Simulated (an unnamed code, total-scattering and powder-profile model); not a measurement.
# Cell from a noisy scan: MgFe2Sn2

Simulated profile: kinematic lines, pseudo-Voigt shape with a Gaussian part from the instrument and a Lorentzian part 0.9λ/(D cos θ) + 4ε tan θ from the sample; no absorption or asymmetry.

Set-up: Cu Kα1+Kα2 X-rays, λ = 1.5406 Å (Kα1); 5° to 90° in steps of 0.013°; instrument width H² = U tan²θ + V tan θ + W with U = 0.0252, V = -0.00449, W = 0.00527 deg²; strongest peak 100000 counts, Poisson noise, background 0.5 % of it at low angle. The phase is pure MgFe2Sn2. The structure is made up (other elements in a known structure type) and was relaxed with DFT (PBEsol) in that symmetry; it need not be stable. Peaks picked from the smoothed scan:

```csv
2θ (°),height,FWHM (°)
13.791,15.2,0.362
24.525,100.0,0.404
27.792,5.3,0.385
31.557,47.4,0.427
33.486,18.9,0.394
36.375,43.2,0.443
42.532,52.1,0.459
44.055,72.1,0.497
48.088,37.3,0.497
50.219,1.9,0.369
54.701,15.9,0.555
56.443,3.3,0.291
57.394,8.2,0.439
58.652,11.6,0.526
66.083,22.5,0.692
68.109,2.3,0.439
70.431,13.0,0.682
75.804,2.6,0.508
78.074,9.1,0.695
80.195,2.4,0.443
81.877,4.4,0.580
83.499,6.1,0.684
85.792,6.4,0.361
86.839,11.2,0.853
```

Picked widths are read at half the prominence, so those of peaks with close neighbours or at the end of the range are artefacts. Each line has a Kα2 partner, which isn't picked apart here.

Q: What cell do the peaks give, and how far can it be trusted?

On tetragonal axes (1/d² = (h² + k²)/a² + l²/c²) the peaks free of neighbours at other d are 13.791° = 002, 24.525° = 101, 27.792° = 004, 31.557° = 103, 33.486° = 110, 36.375° = 112, 44.055° = 114, 48.088° = 200, 54.701° = 211, 68.109° = 118. Least squares on the picked positions gives a = 3.7813 Å, c = 12.8322 Å, r.m.s. 0.0030° in 2θ. The other picked peaks are weak, overlap or lie at the end of the range, and are left out of the fit. Where Kα1 and Kα2 aren't resolved the maximum lies above the Kα1 position, which biases the cell low.

The simulation used a = 3.7840 Å, c = 12.8399 Å in I4/mmm, with crystallites of 25 nm and microstrain 0.001; 36 lines above 0.2 % of the strongest lie in the range and 24 maxima were picked. The fitted edges miss the true ones by up to 0.0077 Å.

All indices obey h+k+l=2n, so the lattice is body-centred (I). The space group sets no further condition on zones or rows. Absences alone leave I4, I-4, I4/m, I422, I4mm, I-4m2, I-42m and I4/mmm; intensities must choose among them.

Cost of the run (unnamed code, cell relaxation, PBEsol, spin-polarised, MgFe2Sn2, 5 atoms, k-mesh 9×9×9, cutoff 420 eV): 3 min of wall time on 4 threads of Arm Neoverse V1, shared host.

[Logs are printed without paths, hosts, clocks, repeated set-up lines and the standing remarks that a program may print on its own settings, such as how far it seeks lower states.]

[A formula made up here can match a known compound.]
